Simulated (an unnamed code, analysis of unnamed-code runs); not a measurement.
# Preparing AlN (P6_3mc) as a host crystal

Aim: the runs on the perfect crystal AlN (P6_3mc) that a defect calculation needs first.

Method: plane-wave PAW DFT, PBEsol; relaxation of the defect-free supercell from its symmetric sites, in the first sound run; inputs show where later runs differ, in the unnamed code.

## Step 1: Set-up

The cell holds 96 atoms: 48 Al and 48 N. Cell: a = 10.787 Å, b = 10.787 Å, c = 9.967 Å, α = 90.0°, β = 90.0°, γ = 120.0°.

## Step 2: Defect free supercell relaxed from its symmetric sites

This cell, the one that will hold the defects, is built from the relaxed host. Its coarser k-points can move the atoms a little, so it is relaxed from the symmetric sites, as the reference for the test of stability.

Input file pristine.symmetric/input.yaml:

```yaml
crystal:
  lattice:
    - [9.3414478983, 5.3932874587, 0.0]
    - [-9.3414478983, 5.3932874587, 0.0]
    - [0.0, 0.0, 9.9670572]
  atoms:
    - { symbol: Al, position: [0.0, 0.1666666666, 0.24849975] }
    - { symbol: Al, position: [0.1666666666, 0.0, 0.24849975] }
    - { symbol: Al, position: [0.3333333334, 0.3333333334, 0.24849975] }
    - { symbol: Al, position: [0.0, 0.3333333334, 0.49849975] }
    - { symbol: Al, position: [0.1666666666, 0.1666666666, 0.49849975] }
    - { symbol: Al, position: [0.3333333334, 0.0, 0.49849975] }
    - { symbol: "N", position: [0.0, 0.3333333334, 0.18950025] }
    - { symbol: "N", position: [0.1666666666, 0.1666666666, 0.18950025] }
    - { symbol: "N", position: [0.3333333334, 0.0, 0.18950025] }
    - { symbol: "N", position: [0.0, 0.1666666666, 0.43950025] }
    - { symbol: "N", position: [0.1666666666, 0.0, 0.43950025] }
    - { symbol: "N", position: [0.3333333334, 0.3333333334, 0.43950025] }
    - { symbol: Al, position: [0.0, 0.1666666666, 0.74849975] }
    - { symbol: Al, position: [0.1666666666, 0.0, 0.74849975] }
    - { symbol: Al, position: [0.3333333334, 0.3333333334, 0.74849975] }
    - { symbol: Al, position: [0.0, 0.3333333334, 0.99849975] }
    - { symbol: Al, position: [0.1666666666, 0.1666666666, 0.99849975] }
    - { symbol: Al, position: [0.3333333334, 0.0, 0.99849975] }
    - { symbol: "N", position: [0.0, 0.3333333334, 0.68950025] }
    - { symbol: "N", position: [0.1666666666, 0.1666666666, 0.68950025] }
    - { symbol: "N", position: [0.3333333334, 0.0, 0.68950025] }
    - { symbol: "N", position: [0.0, 0.1666666666, 0.93950025] }
    - { symbol: "N", position: [0.1666666666, 0.0, 0.93950025] }
    - { symbol: "N", position: [0.3333333334, 0.3333333334, 0.93950025] }
    - { symbol: Al, position: [0.0, 0.6666666666, 0.24849975] }
    - { symbol: Al, position: [0.1666666666, 0.5, 0.24849975] }
    - { symbol: Al, position: [0.3333333334, 0.8333333333, 0.24849975] }
    - { symbol: Al, position: [0.0, 0.8333333333, 0.49849975] }
    - { symbol: Al, position: [0.1666666666, 0.6666666666, 0.49849975] }
    - { symbol: Al, position: [0.3333333334, 0.5, 0.49849975] }
    - { symbol: "N", position: [0.0, 0.8333333333, 0.18950025] }
    - { symbol: "N", position: [0.1666666666, 0.6666666666, 0.18950025] }
    - { symbol: "N", position: [0.3333333334, 0.5, 0.18950025] }
    - { symbol: "N", position: [0.0, 0.6666666666, 0.43950025] }
    - { symbol: "N", position: [0.1666666666, 0.5, 0.43950025] }
    - { symbol: "N", position: [0.3333333334, 0.8333333333, 0.43950025] }
    - { symbol: Al, position: [0.0, 0.6666666666, 0.74849975] }
    - { symbol: Al, position: [0.1666666666, 0.5, 0.74849975] }
    - { symbol: Al, position: [0.3333333334, 0.8333333333, 0.74849975] }
    - { symbol: Al, position: [0.0, 0.8333333333, 0.99849975] }
    - { symbol: Al, position: [0.1666666666, 0.6666666666, 0.99849975] }
    - { symbol: Al, position: [0.3333333334, 0.5, 0.99849975] }
    - { symbol: "N", position: [0.0, 0.8333333333, 0.68950025] }
    - { symbol: "N", position: [0.1666666666, 0.6666666666, 0.68950025] }
    - { symbol: "N", position: [0.3333333334, 0.5, 0.68950025] }
    - { symbol: "N", position: [0.0, 0.6666666666, 0.93950025] }
    - { symbol: "N", position: [0.1666666666, 0.5, 0.93950025] }
    - { symbol: "N", position: [0.3333333334, 0.8333333333, 0.93950025] }
    - { symbol: Al, position: [0.5, 0.1666666666, 0.24849975] }
    - { symbol: Al, position: [0.6666666666, 0.0, 0.24849975] }
    - { symbol: Al, position: [0.8333333333, 0.3333333334, 0.24849975] }
    - { symbol: Al, position: [0.5, 0.3333333334, 0.49849975] }
    - { symbol: Al, position: [0.6666666666, 0.1666666666, 0.49849975] }
    - { symbol: Al, position: [0.8333333333, 0.0, 0.49849975] }
    - { symbol: "N", position: [0.5, 0.3333333334, 0.18950025] }
    - { symbol: "N", position: [0.6666666666, 0.1666666666, 0.18950025] }
    - { symbol: "N", position: [0.8333333333, 0.0, 0.18950025] }
    - { symbol: "N", position: [0.5, 0.1666666666, 0.43950025] }
    - { symbol: "N", position: [0.6666666666, 0.0, 0.43950025] }
    - { symbol: "N", position: [0.8333333333, 0.3333333334, 0.43950025] }
    - { symbol: Al, position: [0.5, 0.1666666666, 0.74849975] }
    - { symbol: Al, position: [0.6666666666, 0.0, 0.74849975] }
    - { symbol: Al, position: [0.8333333333, 0.3333333334, 0.74849975] }
    - { symbol: Al, position: [0.5, 0.3333333334, 0.99849975] }
    - { symbol: Al, position: [0.6666666666, 0.1666666666, 0.99849975] }
    - { symbol: Al, position: [0.8333333333, 0.0, 0.99849975] }
    - { symbol: "N", position: [0.5, 0.3333333334, 0.68950025] }
    - { symbol: "N", position: [0.6666666666, 0.1666666666, 0.68950025] }
    - { symbol: "N", position: [0.8333333333, 0.0, 0.68950025] }
    - { symbol: "N", position: [0.5, 0.1666666666, 0.93950025] }
    - { symbol: "N", position: [0.6666666666, 0.0, 0.93950025] }
    - { symbol: "N", position: [0.8333333333, 0.3333333334, 0.93950025] }
    - { symbol: Al, position: [0.5, 0.6666666666, 0.24849975] }
    - { symbol: Al, position: [0.6666666666, 0.5, 0.24849975] }
    - { symbol: Al, position: [0.8333333333, 0.8333333333, 0.24849975] }
    - { symbol: Al, position: [0.5, 0.8333333333, 0.49849975] }
    - { symbol: Al, position: [0.6666666666, 0.6666666666, 0.49849975] }
    - { symbol: Al, position: [0.8333333333, 0.5, 0.49849975] }
    - { symbol: "N", position: [0.5, 0.8333333333, 0.18950025] }
    - { symbol: "N", position: [0.6666666666, 0.6666666666, 0.18950025] }
    - { symbol: "N", position: [0.8333333333, 0.5, 0.18950025] }
    - { symbol: "N", position: [0.5, 0.6666666666, 0.43950025] }
    - { symbol: "N", position: [0.6666666666, 0.5, 0.43950025] }
    - { symbol: "N", position: [0.8333333333, 0.8333333333, 0.43950025] }
    - { symbol: Al, position: [0.5, 0.6666666666, 0.74849975] }
    - { symbol: Al, position: [0.6666666666, 0.5, 0.74849975] }
    - { symbol: Al, position: [0.8333333333, 0.8333333333, 0.74849975] }
    - { symbol: Al, position: [0.5, 0.8333333333, 0.99849975] }
    - { symbol: Al, position: [0.6666666666, 0.6666666666, 0.99849975] }
    - { symbol: Al, position: [0.8333333333, 0.5, 0.99849975] }
    - { symbol: "N", position: [0.5, 0.8333333333, 0.68950025] }
    - { symbol: "N", position: [0.6666666666, 0.6666666666, 0.68950025] }
    - { symbol: "N", position: [0.8333333333, 0.5, 0.68950025] }
    - { symbol: "N", position: [0.5, 0.6666666666, 0.93950025] }
    - { symbol: "N", position: [0.6666666666, 0.5, 0.93950025] }
    - { symbol: "N", position: [0.8333333333, 0.8333333333, 0.93950025] }
basis:
  ecutwfc: 420
  xc_grid: 2
hamiltonian:
  xc: pbesol
kpoints:
  mp_grid: { grid: [1, 1, 1] }
scf:
  occupations: { method: fermi_dirac, width: 0.01 }
  max_iter: 80
output:
  forces: true
relax:
  f_tol: 0.01
  max_steps: 60
  escape_saddle: false
checkpoint:
  write: "../pristine.symmetric.run"
  compress: false
  write_wavefunctions: false
  write_every: 100000
```

Run with:

```sh
$ dft run input.yaml --threads 4 --pin off --max-ram 7536MiB --backend cpu --events-out ev --progress --plain --runs-dir out
```

Numbers of over 12 decimals in the logs are rounded to 6 here.

Output:

```text
[... repeated set-up lines and file paths are left out, and long positions are rounded to six places ...]
Engine: dft, aarch64-unknown-linux-gnu
Pseudopotentials: kind: paw
Pseudopotential: Al, paw, valence charge 3, recommended cutoff 420 eV (normal), Al.paw
Pseudopotential: N, paw, valence charge 5, recommended cutoff 420 eV (normal), N.paw
Functional definition: PBEsol
  exchange = pbesol_x
  correlation = pbesol_c
Crystal: 96 atoms, lattice volume = 1004.303 Å³
Basis set: ecut = 420 eV, 19593 PW (Γ), exchange–correlation on 150×150×144 points (8 copies of the dense FFT grid, shifted against one another)
Bands: 288, of which v1, the nominal top of the filled ones, is band 192 counted from 1 (191 counted from 0)
Symmetry: 288 space group operations
Space group: P63mc (ITA 186), of the structure as read, at distance tolerance 1.0e-4 Å
k-points: 1
Non-local potential: Al, projectors of the file, l = 0: 2, l = 1: 2, l = 2: 1
Non-local potential: N, projectors of the file, l = 0: 2, l = 1: 2, l = 2: 1
PAW form: soft (Blöchl's): semilocal exchange-correlation on the pseudo side does not see the compensation charge
PAW frozen core: Al, regenerated for the run's functional, and the local potential with it (the file was generated under x = pbe(κ = 0.804, μ = 0.219515), c = pbe(β = 0.066725))
PAW frozen core: N, regenerated for the run's functional, and the local potential with it (the file was generated under x = pbe(κ = 0.804, μ = 0.219515), c = pbe(β = 0.066725))
PAW one-centre angular grid: Al, 110 points (default); XC on 64 Gauss nodes
PAW one-centre angular grid: N, 110 points (default); XC on 64 Gauss nodes
Initial density: superposition of atomic densities (neutral atoms: chi_scale 0, normalization atom), corrected by the library's trained network
Initial wavefunctions: pseudopotential atomic-orbital guess
Functional: x = pbesol(κ = 0.804, μ = 0.123457), c = pbesol(β = 0.046)
SCF iter   1: F=—  HF=-43485.831703 eV  |F-HF|=—  |Δ(HF+E_count)|=         —  Δρ=9.99e-3  dr2=1.05e0  ethr=1.77e-3  ⟨swp⟩=6.0  Hψ=1318  notcnv=0  defer=14
preconditioner: auto → Resta (q_TF=auto, 2.324 Å⁻¹)  ε∞=4.2  [insulator: Δε(μ)=4.015 eV  Ē_g=12.935 eV  σ=0.010 eV  W_gap=1.00  n_scr=210 (ndim 8)  ℏωp=23.0 eV  f_vac=0.000  D(μ)=0.00/eV (n_scr^D=0)  ε∞_Penn≈4.2]
SCF iter   2: F=—  HF=-43485.518818 eV  |F-HF|=—  |Δ(HF+E_count)|=   3.13e-1  Δρ=1.45e-3  dr2=1.69e-2  ethr=2.74e-4  ⟨swp⟩=2.0  Hψ=469  notcnv=0  defer=87
SCF iter   3: F=—  HF=-43485.517145 eV  |F-HF|=—  |Δ(HF+E_count)|=   1.67e-3  Δρ=7.85e-4  dr2=4.39e-3  ethr=4.39e-6  ⟨swp⟩=1.0  Hψ=201  notcnv=0  defer=87
SCF iter   4: F=—  HF=-43485.516956 eV  |F-HF|=—  |Δ(HF+E_count)|=   1.89e-4  Δρ=8.02e-5  dr2=4.76e-5  ethr=1.14e-6  ⟨swp⟩=2.0  Hψ=391  notcnv=0  defer=87
SCF iter   5: F=—  HF=-43485.514825 eV  |F-HF|=—  |Δ(HF+E_count)|=   2.13e-3  Δρ=2.72e-5  dr2=3.97e-6  ethr=1.24e-8  ⟨swp⟩=2.0  Hψ=390  notcnv=0  defer=87
SCF iter   6: F=-43485.514824 eV  HF=-43485.514824 eV  |F-HF|=2.63e-9  |Δ(HF+E_count)|=   8.02e-7  Δρ=3.13e-6  dr2=6.05e-8  ethr=6.51e-10  ⟨swp⟩=3.0  Hψ=675  notcnv=0
SCF 1 converged in 6 iterations: F = -43485.514824 eV  dr2 = 6.05e-8
  greatest PAW one-centre occupation: 0.784 electrons in one spin orbital (limit 2), on the N atom at site 95 (counted from 0), in its partial waves of l = 0
relax step   1: F+E_penalty+E_count = -43485.51482420 eV  Δ(F+E_penalty+E_count) = +0.000e0 eV  max|allowed force component| = 9.355e-3 eV/Å  Δτ_max = 0.0000 Å  (6 SCF iters, dr2 threshold 2.50e-6 eV, accepted)
Initial density: handed on by an earlier stage of this run
Initial wavefunctions: those handed on with the density
iter 1 solved again at ethr=2.73e-11 eV; its pass at ethr=3.10e-3 eV (dr2=1.05e-7 eV) is discarded
SCF iter   1: F=—  HF=-43485.517953 eV  |F-HF|=—  |Δ(HF+E_count)|=         —  Δρ=4.60e-6  dr2=1.26e-7  ethr=2.73e-11  ⟨swp⟩=3.0  Hψ=862  notcnv=0  defer=87
SCF iter   2: F=—  HF=-43485.514824 eV  |F-HF|=—  |Δ(HF+E_count)|=   3.13e-3  Δρ=3.70e-6  dr2=8.23e-8  ethr=2.60e-11  ⟨swp⟩=2.0  Hψ=877  notcnv=0
SCF iter   3: F=-43485.514824 eV  HF=-43485.514824 eV  |F-HF|=1.06e-9  |Δ(HF+E_count)|=   5.60e-9  Δρ=2.28e-6  dr2=2.93e-8  ethr=2.14e-11  ⟨swp⟩=1.0  Hψ=637  notcnv=0
SCF 2 converged in 3 iterations: F = -43485.514824 eV  dr2 = 2.93e-8
relax step   2: F+E_penalty+E_count = -43485.51482421 eV  Δ(F+E_penalty+E_count) = -6.097e-9 eV  max|allowed force component| = 9.355e-3 eV/Å  Δτ_max = 0.0000 Å  (3 SCF iters, accepted)
SCF converged after 3 iterations
Free energy (F): -43485.514824 eV
Harris-Foulkes:  -43485.514824 eV  (|F-HF|=1.06e-9)
Internal energy: -43485.514824 eV  (E = F + TS)
E sigma→0 (E₀):  -43485.514824 eV
Fermi energy:    9.092818 eV
--- Per-component energies (eV) ---
  E_band       = 686.895945
  E_kinetic    = 7622.242196
  E_local      = -10710.354729  (includes V_loc(G=0)·N_el)
  E_nonlocal   = 2668.973511
  E_hartree    = 3691.245960
  E_xc         = -4832.913514
  E_vxc        = -5158.058180  (∫ρ·V_xc dr)
  E_paw        = -27731.783214  (= ΣΔE_a)
  E_vpaw       = -1118.411971  (= ΣTr[D̂ρ^β])
  E_aug_tail   = 0.004511  (compensation charges beyond the density's cutoff)
  E_ewald      = -14195.196962
  E_core_change = 2.267417  (= ΣΔE_core)
  E_smearing   = -0.000000  (= −TS)
  E_closure    = -0.000000  (closes the sum)
  Σ components = -43485.514824   (vs F -43485.514824, Δ=0.00e0)
--- Forces (eV/Å), atoms counted from 1 ---
  atom   1  Al     0.00000000    -0.00000000    -0.00935538
  atom   2  Al     0.00000000    -0.00000000    -0.00935538
  atom   3  Al     0.00000000    -0.00000000    -0.00935538
  atom   4  Al     0.00000000     0.00000000    -0.00935538
  atom   5  Al     0.00000000     0.00000000    -0.00935538
  atom   6  Al     0.00000000     0.00000000    -0.00935538
  atom   7  N     -0.00000000     0.00000000     0.00935469
  atom   8  N     -0.00000000     0.00000000     0.00935469
  atom   9  N     -0.00000000     0.00000000     0.00935469
  atom  10  N     -0.00000000    -0.00000000     0.00935469
  atom  11  N     -0.00000000    -0.00000000     0.00935469
  atom  12  N     -0.00000000    -0.00000000     0.00935469
  atom  13  Al     0.00000000    -0.00000000    -0.00935538
  atom  14  Al     0.00000000    -0.00000000    -0.00935538
  atom  15  Al     0.00000000    -0.00000000    -0.00935538
  atom  16  Al     0.00000000     0.00000000    -0.00935538
  atom  17  Al     0.00000000     0.00000000    -0.00935538
  atom  18  Al     0.00000000     0.00000000    -0.00935538
  atom  19  N     -0.00000000     0.00000000     0.00935469
  atom  20  N     -0.00000000     0.00000000     0.00935469
  atom  21  N     -0.00000000     0.00000000     0.00935469
  atom  22  N     -0.00000000    -0.00000000     0.00935469
  atom  23  N     -0.00000000    -0.00000000     0.00935469
  atom  24  N     -0.00000000    -0.00000000     0.00935469
[...]
atom  89  Al     0.00000000     0.00000000    -0.00935538
  atom  90  Al     0.00000000     0.00000000    -0.00935538
  atom  91  N     -0.00000000     0.00000000     0.00935469
  atom  92  N     -0.00000000     0.00000000     0.00935469
  atom  93  N     -0.00000000     0.00000000     0.00935469
  atom  94  N     -0.00000000    -0.00000000     0.00935469
  atom  95  N     -0.00000000    -0.00000000     0.00935469
  atom  96  N     -0.00000000    -0.00000000     0.00935469
  max |Σ_I F_I| component: 3.28e-5 eV/Å
--- Relaxed structure (2 steps of the walk, 2 accepted, 0 SCFs on fresh bases) ---
  F+E_penalty+E_count = -43485.51482421 eV   max|allowed force component| = 9.355e-3 eV/Å
  atoms:
    - { symbol: Al, position: [1.3877787807814457e-17, 0.166667, 0.24849975] }
    - { symbol: Al, position: [0.166667, 0.0, 0.24849975] }
    - { symbol: Al, position: [0.333333, 0.333333, 0.24849975] }
    - { symbol: Al, position: [2.7755575615628914e-17, 0.333333, 0.498500] }
    - { symbol: Al, position: [0.166667, 0.166667, 0.498500] }
    - { symbol: Al, position: [0.333333, 2.7755575615628914e-17, 0.498500] }
    - { symbol: N, position: [2.7755575615628914e-17, 0.333333, 0.18950025] }
    - { symbol: N, position: [0.166667, 0.166667, 0.18950025] }
    - { symbol: N, position: [0.333333, 2.7755575615628914e-17, 0.18950025] }
    - { symbol: N, position: [1.3877787807814457e-17, 0.166667, 0.439500] }
    - { symbol: N, position: [0.166667, 0.0, 0.439500] }
    - { symbol: N, position: [0.333333, 0.333333, 0.439500] }
    - { symbol: Al, position: [1.3877787807814457e-17, 0.166667, 0.74849975] }
    - { symbol: Al, position: [0.166667, 0.0, 0.74849975] }
    - { symbol: Al, position: [0.333333, 0.333333, 0.74849975] }
    - { symbol: Al, position: [2.7755575615628914e-17, 0.333333, 0.998500] }
    - { symbol: Al, position: [0.166667, 0.166667, 0.998500] }
    - { symbol: Al, position: [0.333333, 2.7755575615628914e-17, 0.998500] }
    - { symbol: N, position: [2.7755575615628914e-17, 0.333333, 0.68950025] }
    - { symbol: N, position: [0.166667, 0.166667, 0.68950025] }
    - { symbol: N, position: [0.333333, 2.7755575615628914e-17, 0.68950025] }
    - { symbol: N, position: [1.3877787807814457e-17, 0.166667, 0.93950025] }
    - { symbol: N, position: [0.166667, 0.0, 0.93950025] }
    - { symbol: N, position: [0.333333, 0.333333, 0.93950025] }
    - { symbol: Al, position: [1.1102230246251565e-16, 0.666667, 0.24849975] }
    - { symbol: Al, position: [0.166667, 0.5, 0.24849975] }
    - { symbol: Al, position: [0.333333, 0.833333, 0.24849975] }
    - { symbol: Al, position: [5.551115123125783e-17, 0.833333, 0.498500] }
    - { symbol: Al, position: [0.166667, 0.666667, 0.498500] }
    - { symbol: Al, position: [0.333333, 0.5, 0.498500] }
    - { symbol: N, position: [5.551115123125783e-17, 0.833333, 0.18950025] }
    - { symbol: N, position: [0.166667, 0.666667, 0.18950025] }
    - { symbol: N, position: [0.333333, 0.5, 0.18950025] }
    - { symbol: N, position: [1.1102230246251565e-16, 0.666667, 0.439500] }
    - { symbol: N, position: [0.166667, 0.5, 0.439500] }
    - { symbol: N, position: [0.333333, 0.833333, 0.439500] }
    - { symbol: Al, position: [1.1102230246251565e-16, 0.666667, 0.74849975] }
    - { symbol: Al, position: [0.166667, 0.5, 0.74849975] }
    - { symbol: Al, position: [0.333333, 0.833333, 0.74849975] }
    - { symbol: Al, position: [5.551115123125783e-17, 0.833333, 0.998500] }
    - { symbol: Al, position: [0.166667, 0.666667, 0.998500] }
    - { symbol: Al, position: [0.333333, 0.5, 0.998500] }
    - { symbol: N, position: [5.551115123125783e-17, 0.833333, 0.68950025] }
    - { symbol: N, position: [0.166667, 0.666667, 0.68950025] }
    - { symbol: N, position: [0.333333, 0.5, 0.68950025] }
    - { symbol: N, position: [1.1102230246251565e-16, 0.666667, 0.93950025] }
    - { symbol: N, position: [0.166667, 0.5, 0.93950025] }
    - { symbol: N, position: [0.333333, 0.833333, 0.93950025] }
[...]
- { symbol: Al, position: [0.666667, 0.666667, 0.498500] }
    - { symbol: Al, position: [0.833333, 0.500000, 0.498500] }
[...]
- { symbol: N, position: [0.666667, 0.500000, 0.439500] }
    - { symbol: N, position: [0.833333, 0.833333, 0.439500] }
    - { symbol: Al, position: [0.500000, 0.666667, 0.74849975] }
    - { symbol: Al, position: [0.666667, 0.500000, 0.74849975] }
    - { symbol: Al, position: [0.833333, 0.833333, 0.74849975] }
    - { symbol: Al, position: [0.500000, 0.833333, 0.998500] }
    - { symbol: Al, position: [0.666667, 0.666667, 0.998500] }
    - { symbol: Al, position: [0.833333, 0.500000, 0.998500] }
    - { symbol: N, position: [0.500000, 0.833333, 0.68950025] }
    - { symbol: N, position: [0.666667, 0.666667, 0.68950025] }
    - { symbol: N, position: [0.833333, 0.500000, 0.68950025] }
    - { symbol: N, position: [0.500000, 0.666667, 0.93950025] }
    - { symbol: N, position: [0.666667, 0.500000, 0.93950025] }
    - { symbol: N, position: [0.833333, 0.833333, 0.93950025] }
```

Elapsed: 7 s, on 4 threads of Arm Neoverse V2, shared host; peak memory 1.1 GiB.

Hardly anything moved in the relaxation; the energy changed by under 0.2 meV an atom.

(Part 1 of 3 ends here.)

[Logs are printed without paths, hosts, clocks, repeated set-up lines and the standing remarks that a program may print on its own settings, such as how far it seeks lower states.]

[Hosts, paths, dates, database ids (printed as entryN), source tags and the programs' standing remarks are cut or masked in the printed files.]

[Runs of the host that timed out are not shown.]

[For some hosts the program warned that the k-mesh of the response run may be too coarse for force constants and the static dielectric constant; such warnings are not always shown.]
